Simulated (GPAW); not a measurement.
# Work function of 1T-PbCl2 monolayer at several levels, part 2 of 2

Aim: the work function of both faces of 1T-PbCl2 monolayer, and its spread over functionals and bases. Where a layer proves gapped, the work function hangs on where the smearing puts the Fermi level, and the band edges take its place.

GPAW 26.7.0; GPAW, PAW setups; layer in a repeated cell with vacuum, relaxation of atoms and in-plane cell (the session's first sound run).

So far, upper work function (eV): step 3 (plane waves, PBE) 5.43; step 4 (GPAW, PAW setups) 5.52; step 5 (LDA) 5.71; step 6 (RPBE) 5.32; step 7 (revPBE) 5.32.

### 8. Self-consistent run: xc = "vdW-DF2"

The same geometry under vdW-DF2, to see how far the functional moves the levels against the vacuum (the van der Waals functionals take revPBE setups).

run.py reads:

```python
import json
import numpy as np
from ase import Atoms
from gpaw import GPAW, PW

slab = Atoms(
    ['Cl', 'Pb', 'Cl'],
    positions=[
        [2.19292, 1.26609, 9.00000],
        [-0.00000, 0.00000, 10.49182],
        [0.00000, 2.53216, 11.98363]],
    cell=[[4.38583, -0.0, 0.0], [-2.19292, 3.79825, 0.0], [0.0, 0.0, 20.9836]],
    pbc=[True, True, False])

slab.calc = GPAW(mode=PW(400), xc='vdW-DF2', kpts={'size': (9, 9, 1), 'gamma': True},
                 occupations={'name': 'fermi-dirac', 'width': 0.05}, nbands='200%',
                 convergence={'density': 1e-05}, maxiter=200,
                 poissonsolver={'dipolelayer': 'xy'},
                 symmetry={'tolerance': 1e-3}, txt='slab.txt')
result = {}
energy = slab.get_potential_energy()
fermi = slab.calc.get_fermi_level()
v = slab.calc.get_electrostatic_potential().mean((0, 1)) - fermi
n = slab.calc.get_pseudo_density().mean((0, 1))
L = slab.cell[2, 2]
z = np.arange(len(v)) * L / len(v)
low, high = slab.positions[:, 2].min(), slab.positions[:, 2].max()
below, above = np.interp([low - 6.8, high + 6.8], z, v)
slopes = [np.interp(x, z, np.gradient(v, z)) for x in (low - 6.8, high + 6.8)]
eps = np.array([[slab.calc.get_eigenvalues(k, s) for k in range(len(slab.calc.get_ibz_k_points()))]
                for s in range(slab.calc.get_number_of_spins())]) - fermi
top, bottom = eps[eps < 0].max(), eps[eps > 0].min()
dipole = slab.get_dipole_moment()[2]
print(f'energy {energy:.4f} eV, Fermi level {fermi:.4f} eV, dipole {dipole:.5f} e A')
print(f'potential 6.8 A off the faces, from the Fermi level: lower {below:.4f} eV, upper {above:.4f} eV')
print(f'slope of the potential there: lower {slopes[0]:.5f}, upper {slopes[1]:.5f} eV/A')
print(f'nearest levels on the mesh: {top:.4f} and {bottom:.4f} eV')
print('magnetic moment', round(slab.get_magnetic_moment(), 3))
result.update(energy=energy, fermi=fermi, dipole=dipole, below=below, above=above, slopes=slopes, edges=[top, bottom],
              z=z.tolist(), v=v.tolist(), n=n.tolist(), positions=slab.positions.tolist(),
              forces=slab.get_forces(apply_constraint=False).tolist(), moments=slab.get_magnetic_moments().tolist())
json.dump(result, open('result.json', 'w'))
```

Started as:

```bash
> OMP_NUM_THREADS=1 OPENBLAS_NUM_THREADS=1 python run.py
```

Run time: 55 s. Hardware: 1 thread of Arm Neoverse V1, shared host; peak memory 0.46 GiB.

Numbers from this step:

```
dipole along the normal                    : 3.24e-4 e·Å
levels nearest the Fermi level on the mesh : -1.986, 0.9542 eV from the Fermi level
upper work function                        : 5.739 eV
lower work function                        : 5.743 eV
upper ionisation energy                    : 7.725 eV
```

The electrostatic potential energy of an electron (without an applied field's), less the Fermi level, planar mean by z:

| z (Å) | electrostatic potential energy of an electron (without an applied field's), less the Fermi level, planar mean (eV) |
| --- | --- |
| 0.0 | 5.74 |
| 0.5 | 5.74 |
| 1.0 | 5.74 |
| 1.5 | 5.74 |
| 2.0 | 5.74 |
| 2.5 | 5.74 |
| 3.0 | 5.74 |
| 3.5 | 5.74 |
| 4.0 | 5.74 |
| 4.5 | 5.74 |
| 5.0 | 5.74 |
| 5.5 | 5.74 |
| 6.0 | 5.74 |
| 6.5 | 5.73 |
| 7.0 | 5.70 |
| 7.5 | 5.52 |
| 8.0 | 4.64 |
| 8.5 | 0.392 |
| 9.0 | -8.26 |
| 9.5 | -3.10 |
| 10.0 | -6.26 |
| 10.5 | -12.9 |
| 11.0 | -5.98 |
| 11.5 | -3.23 |
| 12.0 | -8.18 |
| 12.5 | 0.654 |
| 13.0 | 4.69 |
| 13.5 | 5.53 |
| 14.0 | 5.69 |
| 14.5 | 5.73 |
| 15.0 | 5.74 |
| 15.5 | 5.74 |
| 16.0 | 5.74 |
| 16.5 | 5.74 |
| 17.0 | 5.74 |
| 17.5 | 5.74 |
| 18.0 | 5.74 |
| 18.5 | 5.74 |
| 19.0 | 5.74 |
| 19.5 | 5.74 |
| 20.0 | 5.74 |
| 20.5 | 5.74 |

The highest filled level lies 1.99 eV under the Fermi level, so the ionisation energy from the upper face is 5.739 + 1.99 = 7.725 eV, against 7.334 eV in the base run.

### 9. Real-space grid: mode = "fd"

A real-space grid is a second complete basis, so it checks the plane-wave result.

Edit run.py of step 8 so:

```diff
@@ -3,3 +3,3 @@
 from ase import Atoms
-from gpaw import GPAW, PW
+from gpaw import GPAW
 
@@ -14,3 +14,3 @@
 
-slab.calc = GPAW(mode=PW(400), xc='vdW-DF2', kpts={'size': (9, 9, 1), 'gamma': True},
+slab.calc = GPAW(mode='fd', h=0.18, xc='PBE', kpts={'size': (9, 9, 1), 'gamma': True},
                  occupations={'name': 'fermi-dirac', 'width': 0.05}, nbands='200%',
```

Run time: 2.1 min. Hardware: 1 thread; peak memory 0.59 GiB.

This step gave:

```yaml
dipole_along_the_normal: 2.86e-4 e·Å
levels_nearest_the_fermi_level_on_the_mesh: -2.049, 0.9858 eV from the Fermi level
upper_work_function: 5.283 eV
lower_work_function: 5.287 eV
upper_ionisation_energy: 7.332 eV
```

Electrostatic potential energy of an electron (without an applied field's), less the Fermi level, planar mean against z:

| z (Å) | electrostatic potential energy of an electron (without an applied field's), less the Fermi level, planar mean (eV) |
| --- | --- |
| 0.0 | 5.29 |
| 0.5 | 5.29 |
| 1.0 | 5.29 |
| 1.5 | 5.29 |
| 2.0 | 5.29 |
| 2.5 | 5.29 |
| 3.0 | 5.29 |
| 3.5 | 5.29 |
| 4.0 | 5.29 |
| 4.5 | 5.29 |
| 5.0 | 5.29 |
| 5.5 | 5.29 |
| 6.0 | 5.29 |
| 6.5 | 5.28 |
| 7.0 | 5.25 |
| 7.5 | 5.09 |
| 8.0 | 4.25 |
| 8.5 | 0.109 |
| 9.0 | -8.44 |
| 9.5 | -3.22 |
| 10.0 | -6.32 |
| 10.5 | -13.0 |
| 11.0 | -6.04 |
| 11.5 | -3.36 |
| 12.0 | -8.40 |
| 12.5 | 0.335 |
| 13.0 | 4.30 |
| 13.5 | 5.10 |
| 14.0 | 5.25 |
| 14.5 | 5.28 |
| 15.0 | 5.28 |
| 15.5 | 5.28 |
| 16.0 | 5.28 |
| 16.5 | 5.28 |
| 17.0 | 5.28 |
| 17.5 | 5.28 |
| 18.0 | 5.28 |
| 18.5 | 5.28 |
| 19.0 | 5.28 |
| 19.5 | 5.28 |
| 20.0 | 5.28 |
| 20.5 | 5.28 |

The highest filled level lies 2.05 eV under the Fermi level, so the ionisation energy from the upper face is 5.283 + 2.05 = 7.332 eV, against 7.334 eV in the base run.

### 10. Atomic orbitals: mode = "lcao"

Atom-centred orbitals end a few angstrom from the surface, which tests how much the density's tail matters.

Edit run.py of step 9 so:

```diff
@@ -14,4 +14,4 @@
 
-slab.calc = GPAW(mode='fd', h=0.18, xc='PBE', kpts={'size': (9, 9, 1), 'gamma': True},
-                 occupations={'name': 'fermi-dirac', 'width': 0.05}, nbands='200%',
+slab.calc = GPAW(mode='lcao', basis='dzp', h=0.18, xc='PBE', kpts={'size': (9, 9, 1), 'gamma': True},
+                 occupations={'name': 'fermi-dirac', 'width': 0.05}, nbands='120%',
                  convergence={'density': 1e-05}, maxiter=200,
```

It took 15 s on 1 thread; peak memory 0.26 GiB.

This step gave:

```yaml
dipole_along_the_normal: 2.87e-4 e·Å
levels_nearest_the_fermi_level_on_the_mesh: -2.039, 0.9819 eV from the Fermi level
upper_work_function: 4.969 eV
lower_work_function: 4.974 eV
upper_ionisation_energy: 7.008 eV
```

Electrostatic potential energy of an electron (without an applied field's), less the Fermi level, planar mean against z:

z (Å), electrostatic potential energy of an electron (without an applied field's), less the Fermi level, planar mean (eV) and a bar from the least value:
```
      0.0        5.0 ##############################
      0.5        5.0 ##############################
      1.0        5.0 ##############################
      1.5        5.0 ##############################
      2.0        5.0 ##############################
      2.5        5.0 ##############################
      3.0        5.0 ##############################
      3.5        5.0 ##############################
      4.0        5.0 ##############################
      4.5        5.0 ##############################
      5.0        5.0 ##############################
      5.5        5.0 ##############################
      6.0        5.0 ##############################
      6.5        5.0 ##############################
      7.0        5.0 ##############################
      7.5        4.9 ##############################
      8.0        4.1 #############################
      8.5        0.0 ######################
      9.0       -8.5 ########
      9.5       -3.3 ################
     10.0       -6.5 ###########
     10.5      -13.1 
     11.0       -6.2 ###########
     11.5       -3.5 ################
     12.0       -8.5 ########
     12.5        0.2 ######################
     13.0        4.2 #############################
     13.5        4.9 ##############################
     14.0        5.0 ##############################
     14.5        5.0 ##############################
     15.0        5.0 ##############################
     15.5        5.0 ##############################
     16.0        5.0 ##############################
     16.5        5.0 ##############################
     17.0        5.0 ##############################
     17.5        5.0 ##############################
     18.0        5.0 ##############################
     18.5        5.0 ##############################
     19.0        5.0 ##############################
     19.5        5.0 ##############################
     20.0        5.0 ##############################
     20.5        5.0 ##############################
```

The highest filled level lies 2.04 eV under the Fermi level, so the ionisation energy from the upper face is 4.969 + 2.04 = 7.008 eV, against 7.334 eV in the base run.

### 11. The ladder

Times are for 1 thread of Arm Neoverse V1, shared host. The series side by side:

| no. | run | upper ionisation energy (eV) | time | memory (GiB) |
| --- | --- | --- | --- | --- |
| 1 | pw | 7.334 | 40 s | 0.24 |
| 2 | optPBE vdW | 7.539 | 54 s | 0.46 |
| 3 | LDA | 7.549 | 38 s | 0.23 |
| 4 | RPBE | 7.263 | 42 s | 0.24 |
| 5 | revPBE | 7.254 | 41 s | 0.24 |
| 6 | vdW DF2 | 7.725 | 55 s | 0.46 |
| 7 | fd | 7.332 | 2.1 min | 0.59 |
| 8 | lcao | 7.008 | 15 s | 0.26 |

### 12. Side by side

Results and costs are gathered.

This step: comparison of work functions, dipole and cost (GPAW 26.7.0).

Ladder, by row:

| step | code | work function, upper (eV) | work function, lower (eV) | dipole (e Å) | wall time (s) | peak memory (GiB) | threads |
| --- | --- | --- | --- | --- | --- | --- | --- |
| pw | GPAW | 5.428 | 5.433 | 3.26e-4 | 39.69 | 0.24 | 1 |
| optPBE-vdW | GPAW | 5.519 | 5.523 | 3.24e-4 | 54.23 | 0.46 | 1 |
| LDA | GPAW | 5.713 | 5.717 | 3.27e-4 | 38.34 | 0.23 | 1 |
| RPBE | GPAW | 5.315 | 5.32 | 3.25e-4 | 41.93 | 0.24 | 1 |
| revPBE | GPAW | 5.32 | 5.324 | 3.25e-4 | 41.35 | 0.24 | 1 |
| vdW-DF2 | GPAW | 5.739 | 5.743 | 3.24e-4 | 54.68 | 0.46 | 1 |
| fd | GPAW | 5.283 | 5.287 | 2.86e-4 | 124.1 | 0.59 | 1 |
| lcao | GPAW | 4.969 | 4.974 | 2.87e-4 | 14.78 | 0.26 | 1 |

### 13. A changed run

One more run, with changed settings.

This step: GPAW, PAW setups; slab in vacuum (GPAW 26.7.0).

Edit run.py of step 10 so:

```diff
@@ -3,3 +3,4 @@
 from ase import Atoms
-from gpaw import GPAW
+from gpaw import GPAW, PW
+from gpaw.external import ConstantElectricField
 
@@ -14,6 +15,7 @@
 
-slab.calc = GPAW(mode='lcao', basis='dzp', h=0.18, xc='PBE', kpts={'size': (9, 9, 1), 'gamma': True},
-                 occupations={'name': 'fermi-dirac', 'width': 0.05}, nbands='120%',
-                 convergence={'density': 1e-05}, maxiter=200,
+slab.calc = GPAW(mode=PW(400), xc='PBE', kpts={'size': (9, 9, 1), 'gamma': True},
+                 occupations={'name': 'fermi-dirac', 'width': 0.05}, nbands='200%',
+                 convergence={'density': 1e-05}, maxiter=100,
                  poissonsolver={'dipolelayer': 'xy'},
+                 external=ConstantElectricField(1.5, [0, 0, 1]),
                  symmetry={'tolerance': 1e-3}, txt='slab.txt')
```

Elapsed: 5.6 min, on 1 thread; peak memory 0.37 GiB.

The run finished. A setting was moved off its sound value on purpose, so it serves as a test and not as the result.

The fault put into the input: a field far too strong (field = 1.5).

The two runs compared:

| quantity | this run | sound run | difference |
| --- | --- | --- | --- |
| dipole along the normal (e·Å) | 0.86521 | 3.258e-4 | 0.865 |

The two runs differ clearly in the dipole along the normal: 0.865 e·Å against 3.3e-4 e·Å.

### 14. What came out

```
work function, both faces (Fermi level placed in the gap by the smearing)        : 5.43 eV
ionisation energy from the upper face (highest filled level on the mesh)         : 7.33 eV
electron affinity from the upper face (lowest empty Kohn-Sham level on the mesh) : 4.30 eV
dipole along the normal                                                          : 3.3e-4 e Å
```

With plane waves and PBE the ionisation energy from the upper face is 7.33 eV and the Kohn-Sham electron affinity 4.30 eV. The levels nearest the Fermi level on the mesh lie 3.04 eV apart, so the slab is gapped there: the smearing puts the Fermi level inside the gap, and from either face the ionisation energy is the work function plus 1.9 eV. Both are Kohn-Sham levels on the mesh, and semilocal gaps are too small, so the affinity tends to come out too large and the ionisation energy too small. Work functions of a gapped slab move with the place of the Fermi level in the gap; over the runs without a planted fault the highest filled level on the mesh lies 7.01 (lcao) to 7.72 eV (vdW-DF2) under the upper vacuum level. The starting lattice was a guess from atomic radii; the relaxation moved it by 30 %. With elements this heavy, spin-orbit coupling can move band edges by tenths of an eV. The small printed dipole stands for a step of -3.5 meV from the lower to the upper face, and the probes find -4.3 meV; values this small are near the numerical noise of both. The layer's cell and atoms come from the relaxation; spin-orbit coupling and temperature are left out.

[Logs are printed without paths, hosts, clocks, repeated set-up lines and the standing remarks that a program may print on its own settings, such as how far it seeks lower states.]

[Hosts, paths, dates, database ids (printed as entryN), source tags and the programs' standing remarks are cut or masked in the printed files.]
